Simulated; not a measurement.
# Scatterers in a linear Y chain, part 2 of 5

Wanted: T(E), conductance and thermopower of the chain with each of a few defects.

DFT PBEsol, plane waves, PAW; relaxation of a chain's period (the session's first sound run).

So far. Step 2 (The relaxed wire): The cell's length comes to 2.918 Å with no moment. That is -17 % against the start, more than a small adjustment.

**3. Bands of the perfect wire**

This step: DFT PBEsol, plane waves, PAW; channels and complex bands of a perfect chain.

At the relaxed period the Bloch states of the perfect chain are found at each energy: those that move forward count the open channels, and those that decay describe how a disturbance dies away inside the wire itself. An energy step of 0.035 eV is under the 0.039 eV that the program asks for its thermal average at 300 K.

The input, input.yaml:

```yaml
crystal:
  lattice:
    - [7.5, 0.0, 0.0]
    - [0.0, 7.5, 0.0]
    - [0.0, 0.0, 2.9178036164]
  atoms:
    - { symbol: "Y", position: [0.5, 0.5, 0.0] }
kpoints:
  mp_grid: { grid: [1, 1, 28] }
scf:
  occupations: { method: fermi_dirac, width: 0.05 }
hamiltonian:
  xc: pbesol
output:
  transmission:
    e_range: [-2, 2]
    de: 0.035
    kmesh: [1, 1]
    reduced_basis: true
    leads: [[0, 0]]
```

Command:

```
> dft run input.yaml --threads 4 --pin off --max-ram 8192MiB --backend cpu --events-out ev --progress --plain --runs-dir out
```

Numbers of over 12 decimals in the logs are rounded to 6 here.

Log:

```text
[...]
Crystal: 1 atoms, lattice volume = 164.126 Å³
Basis set: ecut = 420 eV, 3225 PW (Γ)
Bands: 10, of which v1, the nominal top of the filled ones, is band 6 counted from 1 (5 counted from 0)
Symmetry: 16 space group operations
[...]
k-points: 15 of 28
[...]
SCF iter   1: F=—  HF=-3792.077661 eV  |F-HF|=—  |Δ(HF+E_count)|=         —  Δρ=6.58e-3  dr2=9.58e-2  ethr=1.77e-3  ⟨swp⟩=4.8  Hψ=874  notcnv=0
[...]
SCF iter   7: F=-3792.070912 eV  HF=-3792.070912 eV  |F-HF|=1.96e-9  |Δ(HF+E_count)|=   1.71e-7  Δρ=2.58e-6  dr2=6.34e-9  ethr=9.09e-10  ⟨swp⟩=3.1  Hψ=545  notcnv=0
SCF 1 converged in 7 iterations: F = -3792.070912 eV  dr2 = 6.34e-9
[...]
transmission: 4 of 24 steps passed
transmission: 8 of 24 steps passed
[...]
transmission: 24 of 24 steps passed
SCF converged after 7 iterations
Free energy (F): -3792.070912 eV
[...]
Internal energy: -3792.050878 eV  (E = F + TS)
E sigma→0 (E₀):  -3792.060895 eV
Entropy (-TS):   -0.020034 eV (-20.034 meV/atom)
Fermi energy:    -0.420187 eV
[...]
--- Band table (eV; the first three rows and the last of 15) ---
[...]
--- Transmission ---
  basis      : 497 plane waves across, 4 finite elements along
  points     : 1, standing for a mesh of 1 x 1
  filling    : by the input's occupations and mesh, since the crystals that have channels conduct as metals do. If one of these is a semiconductor, that mesh has misplaced its level
  energies   : 115 from -2.000000 to 1.990000 eV about the Fermi level, 0.035000 eV apart; the leads are filled to 0.000000 eV, and channels, transmission and decay are at -0.005000 eV
  crystal 0  : Y1, at the sites [0, 0], period 2.9178 Å: whole cells are its period
    offset         : up to 0.0000 Å between an atom of the period and one for which it stands
    filled         : 16.0 meV over the level at which it is neutral
    channels       : 4.000000e0 a spin
    conductance    : 5.5098e14 S/m² at 300 K; may be off by some 0.0 % by where its bands' edges are placed, 0.0 % from the distance to neutral
```

The job ended after 6.6 s (4 threads of Intel Xeon Platinum 8488C (Sapphire Rapids), shared host; peak memory 0.51 GiB).

In the SCF lines HF is the Harris–Foulkes energy and dr2 the Hartree energy of the density residual, in eV; the loop may stop once dr2 is under the threshold and the program's other checks hold. Hψ counts applications of the Hamiltonian.

Numbers from this step:

| Property | Result |
| --- | --- |
| energy at zero smearing | -3792.0609 eV |
| channels at the energy nearest the Fermi level, one spin | 4 |
| conductance of the lead as this run defines it | 4.000 G₀ |
| band gap | 0 eV |

The open channels of the lead, one spin by energy, zero at the Fermi level:

| energy (eV) | open channels of the lead, one spin |
| --- | --- |
| -2.00 | 1 |
| -1.90 | 1 |
| -1.79 | 1 |
| -1.69 | 1 |
| -1.58 | 1 |
| -1.48 | 1 |
| -1.37 | 1 |
| -1.23 | 1 |
| -1.12 | 1 |
| -1.02 | 1 |
| -0.92 | 1 |
| -0.81 | 1 |
| -0.70 | 1 |
| -0.60 | 1 |
| -0.49 | 3 |
| -0.39 | 3 |
| -0.28 | 4 |
| -0.18 | 4 |
| -0.07 | 4 |
| -0.01 | 4 |
| 0.07 | 4 |
| 0.17 | 4 |
| 0.28 | 4 |
| 0.38 | 4 |
| 0.48 | 5 |
| 0.59 | 5 |
| 0.69 | 6 |
| 0.80 | 6 |
| 0.91 | 6 |
| 1.01 | 6 |
| 1.11 | 6 |
| 1.22 | 6 |
| 1.36 | 4 |
| 1.47 | 4 |
| 1.57 | 4 |
| 1.68 | 4 |
| 1.78 | 4 |
| 1.89 | 4 |
| 1.99 | 3 |

The slowest values at each energy, most degenerate partners merged, listed up to 1.5 1/Å. The Im kz of the slowest decaying states by energy, zero at the Fermi level:

| energy (eV) | decay 1 (Å⁻¹) | decay 2 (Å⁻¹) | decay 3 (Å⁻¹) | decay 4 (Å⁻¹) |
| --- | --- | --- | --- | --- |
| -2.0000 | 0.525 | 0.550 | 0.879 | 0.948 |
| -1.7550 | 0.481 | 0.499 | 0.837 | 0.907 |
| -1.5100 | 0.432 | 0.445 | 0.792 | 0.864 |
| -1.2650 | 0.374 | 0.389 | 0.744 | 0.819 |
| -0.9850 | 0.291 | 0.317 | 0.683 | 0.762 |
| -0.7400 | 0.186 | 0.244 | 0.625 | 0.709 |
| -0.4950 | 0.145 | 0.560 | 0.649 | 0.872 |
| -0.2500 | 0.484 | 0.582 | 0.830 | 0.957 |
| -0.0050 | 0.392 | 0.505 | 0.785 | 0.922 |
| 0.2400 | 0.266 | 0.410 | 0.736 | 0.885 |
| 0.4850 | 0.280 | 0.682 | 0.846 | 1.08 |
| 0.7650 | 0.609 | 0.800 | 1.04 | 1.15 |
| 1.0100 | 0.529 | 0.757 | 1.000 | 1.12 |
| 1.2550 | 0.400 | 0.711 | 0.962 | 1.09 |
| 1.5000 | 0.308 | 0.661 | 0.923 | 1.06 |
| 1.7450 | 0.338 | 0.608 | 0.881 | 1.03 |

By hand: the program gives 5.5098 × 10^14 S/m² over the cell's cross-section of 56.25 Å² = 5.625 × 10^-19 m², so one cell conducts 3.099 × 10^-4 S. Divided by G0 = 2e²/h = 7.748 × 10^-5 S this is 4.00 G0, a resistance of 3.23 kΩ.

At the computed energy nearest the Fermi level there are 4 channels a spin, and the thermal average gives 4.00 G₀.

**4. Relaxation of the scattering region, 13 atoms, spin none, defect S placed at the side, top site**

This step: DFT PBEsol, plane waves, PAW; relaxation of a junction in a chain, ends held.

System of this step: linear Y chain, S placed at the side, top site. The cell holds 13 atoms: 12 Y and 1 S. Cell: a = 7.500 Å, b = 7.500 Å, c = 35.014 Å, α = 90.0°, β = 90.0°, γ = 90.0°. Regions: held atoms, 7 atoms (7 Y); free atoms, 6 atoms (5 Y and 1 S). Vacuum lies along a and b. The structure's axis is c.

6 atoms at the defect are free to relax, while 7 stay where the perfect chain has them, so that the ends still repeat as a lead.

The input, input.yaml:

```yaml
crystal:
  lattice:
    - [7.5, 0.0, 0.0]
    - [0.0, 7.5, 0.0]
    - [0.0, 0.0, 35.0136433965]
  atoms:
    - { symbol: "Y", position: [0.5, 0.5, 0.0] }
    - { symbol: "Y", position: [0.5, 0.5, 0.083333333] }
    - { symbol: "Y", position: [0.5, 0.5, 0.166666667] }
    - { symbol: "Y", position: [0.5, 0.5, 0.25] }
    - { symbol: "Y", position: [0.5, 0.5, 0.333333333] }
    - { symbol: "Y", position: [0.5, 0.5, 0.416666667] }
    - { symbol: "Y", position: [0.5, 0.5, 0.5] }
    - { symbol: "Y", position: [0.5, 0.5, 0.583333333] }
    - { symbol: "Y", position: [0.5, 0.5, 0.666666667] }
    - { symbol: "Y", position: [0.5, 0.5, 0.75] }
    - { symbol: "Y", position: [0.5, 0.5, 0.833333333] }
    - { symbol: "Y", position: [0.5, 0.5, 0.916666667] }
    - { symbol: S, position: [0.5, 0.881533333, 0.5] }
kpoints:
  mp_grid: { grid: [1, 1, 2] }
scf:
  occupations: { method: fermi_dirac, width: 0.05 }
hamiltonian:
  xc: pbesol
relax:
  constraints: [{ sites: [0, 1, 2, 3, 9, 10, 11] }]
  f_tol: 0.03
  max_steps: 40
```

Log:

```text
[...]
Crystal: 13 atoms, lattice volume = 1969.517 Å³
Basis set: ecut = 420 eV, 38549 PW (Γ), exchange–correlation on 108×108×480 points (8 copies of the dense FFT grid, shifted against one another)
Bands: 83, of which v1, the nominal top of the filled ones, is band 69 counted from 1 (68 counted from 0)
Symmetry: 4 space group operations
[...]
k-points: 2
[...]
SCF iter   1: F=—  HF=-46391.034303 eV  |F-HF|=—  |Δ(HF+E_count)|=         —  Δρ=8.12e-3  dr2=1.51e1  ethr=1.77e-3  ⟨swp⟩=8.0  Hψ=662  notcnv=0
[...]
SCF iter   8: F=-46390.704646 eV  HF=-46390.704656 eV  |F-HF|=9.69e-6  |Δ(HF+E_count)|=   2.47e-5  Δρ=2.34e-5  dr2=2.07e-5  ethr=1.63e-8  ⟨swp⟩=6.0  Hψ=670  notcnv=0
SCF 1 converged in 8 iterations: F = -46390.704646 eV  dr2 = 2.07e-5
[...]
relax step   1: F+E_penalty+E_count = -46390.70464594 eV  Δ(F+E_penalty+E_count) = +0.000e0 eV  max|allowed force component| = 2.933e0 eV/Å  Δτ_max = 0.0000 Å  (8 SCF iters, dr2 threshold 2.25e-5 eV, accepted)
[...]
SCF iter   6: F=-46391.418745 eV  HF=-46391.418768 eV  |F-HF|=2.28e-5  |Δ(HF+E_count)|=   4.56e-5  Δρ=2.87e-5  dr2=4.38e-5  ethr=7.25e-8  ⟨swp⟩=5.5  Hψ=702  notcnv=0
SCF 2 converged in 6 iterations: F = -46391.418745 eV  dr2 = 4.38e-5
relax step   2: F+E_penalty+E_count = -46391.41874515 eV  Δ(F+E_penalty+E_count) = -7.141e-1 eV  max|allowed force component| = 2.542e0 eV/Å  Δτ_max = 0.1943 Å  (6 SCF iters, dr2 threshold 1.00e-4 eV, accepted)
[...]
SCF iter   6: F=-46391.827777 eV  HF=-46391.827813 eV  |F-HF|=3.61e-5  |Δ(HF+E_count)|=   1.72e-5  Δρ=3.44e-5  dr2=6.28e-5  ethr=7.25e-8  ⟨swp⟩=5.5  Hψ=640  notcnv=0
SCF 3 converged in 6 iterations: F = -46391.827777 eV  dr2 = 6.28e-5
relax step   3: F+E_penalty+E_count = -46391.82777700 eV  Δ(F+E_penalty+E_count) = -4.090e-1 eV  max|allowed force component| = 1.009e0 eV/Å  Δτ_max = 0.1949 Å  (6 SCF iters, dr2 threshold 1.00e-4 eV, accepted)
[... from here on, the SCF cycles and remarks between the steps are left out ...]
relax step   4: F+E_penalty+E_count = -46392.14665092 eV  Δ(F+E_penalty+E_count) = -3.189e-1 eV  max|allowed force component| = 5.607e-1 eV/Å  Δτ_max = 0.1945 Å  (7 SCF iters, dr2 threshold 1.00e-4 eV, accepted)
relax step   5: F+E_penalty+E_count = -46392.44749345 eV  Δ(F+E_penalty+E_count) = -3.008e-1 eV  max|allowed force component| = 5.342e-1 eV/Å  Δτ_max = 0.1939 Å  (6 SCF iters, dr2 threshold 4.96e-5 eV, accepted)
relax step   6: F+E_penalty+E_count = -46392.79501753 eV  Δ(F+E_penalty+E_count) = -3.475e-1 eV  max|allowed force component| = 6.700e-1 eV/Å  Δτ_max = 0.1949 Å  (7 SCF iters, dr2 threshold 8.81e-5 eV, accepted)
relax step   7: F+E_penalty+E_count = -46393.18182761 eV  Δ(F+E_penalty+E_count) = -3.868e-1 eV  max|allowed force component| = 8.401e-1 eV/Å  Δτ_max = 0.1950 Å  (7 SCF iters, dr2 threshold 1.00e-4 eV, accepted)
relax step   8: F+E_penalty+E_count = -46393.59023307 eV  Δ(F+E_penalty+E_count) = -4.084e-1 eV  max|allowed force component| = 7.898e-1 eV/Å  Δτ_max = 0.1947 Å  (7 SCF iters, dr2 threshold 1.00e-4 eV, accepted)
relax step   9: F+E_penalty+E_count = -46393.89687189 eV  Δ(F+E_penalty+E_count) = -3.066e-1 eV  max|allowed force component| = 3.213e-1 eV/Å  Δτ_max = 0.1949 Å  (8 SCF iters, dr2 threshold 1.00e-4 eV, accepted)
relax step  10: F+E_penalty+E_count = -46394.00464690 eV  Δ(F+E_penalty+E_count) = -1.078e-1 eV  max|allowed force component| = 3.488e-1 eV/Å  Δτ_max = 0.2000 Å  (10 SCF iters, dr2 threshold 1.71e-5 eV, accepted)
relax step  11: F+E_penalty+E_count = -46394.04669346 eV  Δ(F+E_penalty+E_count) = -4.205e-2 eV  max|allowed force component| = 1.035e-1 eV/Å  Δτ_max = 0.2000 Å  (8 SCF iters, dr2 threshold 2.01e-5 eV, accepted)
relax step  12: F+E_penalty+E_count = -46394.05703240 eV  Δ(F+E_penalty+E_count) = -1.034e-2 eV  max|allowed force component| = 7.790e-2 eV/Å  Δτ_max = 0.1088 Å  (10 SCF iters, dr2 threshold 9.43e-7 eV, accepted)
relax step  13: F+E_penalty+E_count = -46394.05826662 eV  Δ(F+E_penalty+E_count) = -1.234e-3 eV  max|allowed force component| = 4.353e-2 eV/Å  Δτ_max = 0.0867 Å  (10 SCF iters, accepted)
relax step  14: F+E_penalty+E_count = -46394.05979973 eV  Δ(F+E_penalty+E_count) = -1.533e-3 eV  max|allowed force component| = 1.450e-2 eV/Å  Δτ_max = 0.0602 Å  (10 SCF iters, accepted)
relax step  15: F+E_penalty+E_count = -46394.06231126 eV  Δ(F+E_penalty+E_count) = -2.512e-3 eV  max|allowed force component| = 4.876e-2 eV/Å  Δτ_max = 0.1377 Å  (10 SCF iters, accepted)
relax step  16: F+E_penalty+E_count = -46394.06682969 eV  Δ(F+E_penalty+E_count) = -4.518e-3 eV  max|allowed force component| = 4.009e-2 eV/Å  Δτ_max = 0.1953 Å  (11 SCF iters, accepted)
relax step  17: F+E_penalty+E_count = -46394.07258333 eV  Δ(F+E_penalty+E_count) = -5.754e-3 eV  max|allowed force component| = 4.053e-2 eV/Å  Δτ_max = 0.1912 Å  (9 SCF iters, dr2 threshold 1.09e-6 eV, accepted)
relax step  18: F+E_penalty+E_count = -46394.07973321 eV  Δ(F+E_penalty+E_count) = -7.150e-3 eV  max|allowed force component| = 3.598e-2 eV/Å  Δτ_max = 0.1947 Å  (10 SCF iters, dr2 threshold 1.11e-6 eV, accepted)
relax step  19: F+E_penalty+E_count = -46394.08770577 eV  Δ(F+E_penalty+E_count) = -7.973e-3 eV  max|allowed force component| = 4.119e-2 eV/Å  Δτ_max = 0.1903 Å  (10 SCF iters, dr2 threshold 1.02e-6 eV, accepted)
relax step  20: F+E_penalty+E_count = -46394.09458405 eV  Δ(F+E_penalty+E_count) = -6.878e-3 eV  max|allowed force component| = 7.758e-2 eV/Å  Δτ_max = 0.1952 Å  (10 SCF iters, dr2 threshold 1.34e-6 eV, accepted)
relax step  21: F+E_penalty+E_count = -46394.10126808 eV  Δ(F+E_penalty+E_count) = -6.684e-3 eV  max|allowed force component| = 3.191e-2 eV/Å  Δτ_max = 0.1904 Å  (10 SCF iters, dr2 threshold 6.02e-6 eV, accepted)
relax step  22: F+E_penalty+E_count = -46394.10627650 eV  Δ(F+E_penalty+E_count) = -5.008e-3 eV  max|allowed force component| = 3.824e-2 eV/Å  Δτ_max = 0.1925 Å  (11 SCF iters, accepted)
relax step  23: F+E_penalty+E_count = -46394.10830573 eV  Δ(F+E_penalty+E_count) = -2.029e-3 eV  max|allowed force component| = 1.185e-2 eV/Å  Δτ_max = 0.1930 Å  (11 SCF iters, accepted)
relax step  24: F+E_penalty+E_count = -46394.10809742 eV  Δ(F+E_penalty+E_count) = +2.083e-4 eV  max|allowed force component| = 1.487e-2 eV/Å  Δτ_max = 0.0540 Å  (9 SCF iters, accepted)
SCF iter   1: F=—  HF=-46394.109829 eV  |F-HF|=—  |Δ(HF+E_count)|=         —  Δρ=4.62e-4  dr2=6.91e-3  ethr=6.49e-5  ⟨swp⟩=3.0  Hψ=285  notcnv=0
[...]
SCF iter   9: F=-46394.108530 eV  HF=-46394.108530 eV  |F-HF|=8.64e-9  |Δ(HF+E_count)|=   2.09e-8  Δρ=6.96e-7  dr2=2.06e-8  ethr=7.25e-11  ⟨swp⟩=7.0  Hψ=573  notcnv=0
SCF 25 converged in 9 iterations: F = -46394.108530 eV  dr2 = 2.06e-8
relax step  25: F+E_penalty+E_count = -46394.10852989 eV  Δ(F+E_penalty+E_count) = -4.325e-4 eV  max|allowed force component| = 3.321e-3 eV/Å  Δτ_max = 0.0347 Å  (9 SCF iters, accepted)
SCF converged after 9 iterations
Free energy (F): -46394.108530 eV
[...]
Internal energy: -46393.825975 eV  (E = F + TS)
E sigma→0 (E₀):  -46393.967252 eV
Entropy (-TS):   -0.282555 eV (-21.735 meV/atom)
Fermi energy:    -0.296632 eV
[...]
--- Forces (eV/Å), atoms counted from 1 ---
  atom   1  Y      0.00000000    -0.01458417     0.00000000
  atom   2  Y      0.00000000     0.02046782    -0.11936007
  atom   3  Y      0.00000000     0.00330994     0.11073663
  atom   4  Y      0.00000000    -0.01678317     0.16327515
  atom   5  Y     -0.00000000     0.00026649     0.00051332
  atom   6  Y     -0.00000000     0.00095095     0.00251124
  atom   7  Y      0.00000000     0.00142910     0.00000000
  atom   8  Y     -0.00000000     0.00095095    -0.00251124
  atom   9  Y     -0.00000000     0.00026649    -0.00051332
  atom  10  Y      0.00000000    -0.01678317    -0.16327515
  atom  11  Y      0.00000000     0.00330994    -0.11073663
  atom  12  Y      0.00000000     0.02046782     0.11936007
  atom  13  S      0.00000000    -0.00332105     0.00000000
  max |Σ_I F_I| component: 5.21e-5 eV/Å
--- Relaxed structure (25 steps of the walk, 25 accepted, 0 SCFs on fresh bases) ---
  F+E_penalty+E_count = -46394.10852989 eV   max|allowed force component| = 3.321e-3 eV/Å
  atoms:
    - { symbol: Y, position: [0.5, 0.5, 0.0] }
    - { symbol: Y, position: [0.5, 0.5, 0.083333333] }
    - { symbol: Y, position: [0.5, 0.5, 0.166666667] }
    - { symbol: Y, position: [0.5, 0.5, 0.25] }
    - { symbol: Y, position: [0.5, 0.472642, 0.332539] }
    - { symbol: Y, position: [0.5, 0.376983, 0.428569] }
    - { symbol: Y, position: [0.5, 0.107293, 0.5] }
    - { symbol: Y, position: [0.5, 0.376983, 0.571431] }
    - { symbol: Y, position: [0.5, 0.472642, 0.667461] }
    - { symbol: Y, position: [0.5, 0.5, 0.75] }
    - { symbol: Y, position: [0.5, 0.5, 0.833333333] }
    - { symbol: Y, position: [0.5, 0.5, 0.916666667] }
    - { symbol: S, position: [0.5, 0.449341, 0.5] }
```

It took 1.7 min on 4 threads; peak memory 2.3 GiB.

Relaxation path (22 of 25):

| step | energy less that of the first step (eV) | largest force component (eV/Å) |
| --- | --- | --- |
| 1 | 0.0000 | 2.9333 |
| 2 | -0.7141 | 2.5416 |
| 3 | -1.1231 | 1.0092 |
| 4 | -1.4420 | 0.5607 |
| 6 | -2.0904 | 0.6700 |
| 7 | -2.4772 | 0.8401 |
| 8 | -2.8856 | 0.7898 |
| 9 | -3.1922 | 0.3213 |
| 10 | -3.3000 | 0.3488 |
| 11 | -3.3420 | 0.1035 |
| 12 | -3.3524 | 0.0779 |
| 14 | -3.3552 | 0.0145 |
| 15 | -3.3577 | 0.0488 |
| 16 | -3.3622 | 0.0401 |
| 17 | -3.3679 | 0.0405 |
| 18 | -3.3751 | 0.0360 |
| 19 | -3.3831 | 0.0412 |
| 20 | -3.3899 | 0.0776 |
| 22 | -3.4016 | 0.0382 |
| 23 | -3.4037 | 0.0119 |
| 24 | -3.4035 | 0.0149 |
| 25 | -3.4039 | 0.0033 |

Forces are held to the 4 operations that the run works with; a distortion that breaks them can't arise in this run.

The atoms that moved most (Å):

| atom | dx | dy | dz | length |
| --- | --- | --- | --- | --- |
| S13 | 0.000 | -3.241 | 0.000 | 3.241 |
| Y7 | 0.000 | -2.945 | 0.000 | 2.945 |
| Y6 | 0.000 | -0.923 | 0.417 | 1.012 |
| Y8 | 0.000 | -0.923 | -0.417 | 1.012 |
| Y9 | 0.000 | -0.205 | 0.028 | 0.207 |
| Y5 | 0.000 | -0.205 | -0.028 | 0.207 |

The relaxed structure:

```xyz
13
Lattice="7.5000 0.0000 0.0000 0.0000 7.5000 0.0000 0.0000 0.0000 35.0136" Properties=species:S:1:pos:R:3
Y     3.7500    3.7500    0.0000
Y     3.7500    3.7500    2.9178
Y     3.7500    3.7500    5.8356
Y     3.7500    3.7500    8.7534
Y     3.7500    3.5448   11.6434
Y     3.7500    2.8274   15.0057
Y     3.7500    0.8047   17.5068
Y     3.7500    2.8274   20.0079
Y     3.7500    3.5448   23.3703
Y     3.7500    3.7500   26.2602
Y     3.7500    3.7500   29.1780
Y     3.7500    3.7500   32.0958
S     3.7500    3.3701   17.5068
```

Numbers from this step:

- energy at zero smearing: -46393.9673 eV

The largest force component on a free atom ends at 0.003 eV/Å, under the limit of 0.03. S ends nearest to Y at 2.56 Å, Y at 2.56 Å and Y at 2.57 Å. 3 atoms of the wire itself, hydrogen apart, moved by over 0.45 Å, up to 2.95 Å.

[end of part 2 of 5]

[Logs are printed without paths, hosts, clocks, repeated set-up lines and the standing remarks that a program may print on its own settings, such as how far it seeks lower states.]

[Hosts, paths, dates, database ids (printed as entryN), source tags and the programs' standing remarks are cut or masked in the printed files.]
